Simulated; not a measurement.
Two G0W0 runs on CF/CF (chair bilayer).

The cell holds 8 atoms: 4 C and 4 F. Its edges and angles: a = 2.578 Å, b = 2.578 Å, c = 41.400 Å, α = 90.0°, β = 90.0°, γ = 120.0°. Regions: layer 1 (CF), 4 atoms (2 C and 2 F); layer 2 (CF), 4 atoms (2 C and 2 F). Vacuum lies along c.

```xyz
8
Lattice="2.5775 0.0000 0.0000 -1.2888 2.2322 0.0000 0.0000 0.0000 41.4000" Properties=species:S:1:pos:R:3
C     0.0000    1.4881   18.0140
C     1.2888    0.7441   17.5207
F     0.0000    1.4881   19.3772
F     1.2888    0.7441   16.1572
C     0.0000    0.0000   23.8793
C     1.2888    0.7441   23.3860
F     0.0000    0.0000   25.2428
F     1.2888    0.7441   22.0228
```

The structure was relaxed with PBEsol-D3(BJ). The runs that relaxed it are not among those shown.

The first (start PBEsol, 6×6×1 mesh, 220 empty bands, screening to 55 eV, PAW set soft_1 files; 4 threads of Arm Neoverse V2, shared host) gave, on its mesh: starting gap 2.95 eV, G0W0 gap 6.27 eV, mean of 1 + 4πα/V (set by the cell height) 1.47, 43 s.

**Question.** The second changes empty bands from 220 to 88 and screening cutoff (eV) from 55.0 to 30. What does it give?

It gave: starting gap 2.95 eV, G0W0 gap 6.64 eV, mean of 1 + 4πα/V (set by the cell height) 1.47, 14 s. The G0W0 gap moves by +0.37 eV, +0.00 eV from the start and +0.37 eV from the correction. Σc changes by −0.12 eV at the valence top and +0.26 eV at the conduction bottom, and Σx − Vxc between them by +0.0001 eV.

Limits: not at the basis limit; coarse mesh for a sheet.

[Paths, hosts, dates, memory and timing lines, banners, echoed tables and standing remarks are left out of the program output.]

[Logs are printed without paths, hosts, clocks, repeated set-up lines and the standing remarks that a program may print on its own settings, such as how far it seeks lower states.]

[Runs of the session that timed out or met a known fault of the program may be left out.]

[Cells called generated may have been cut or substituted from an entry of the Crystallography Open Database or the Materials Project.]

[Hosts, paths, dates, database ids (printed as entryN), source tags and the programs' standing remarks are cut or masked in the printed files.]
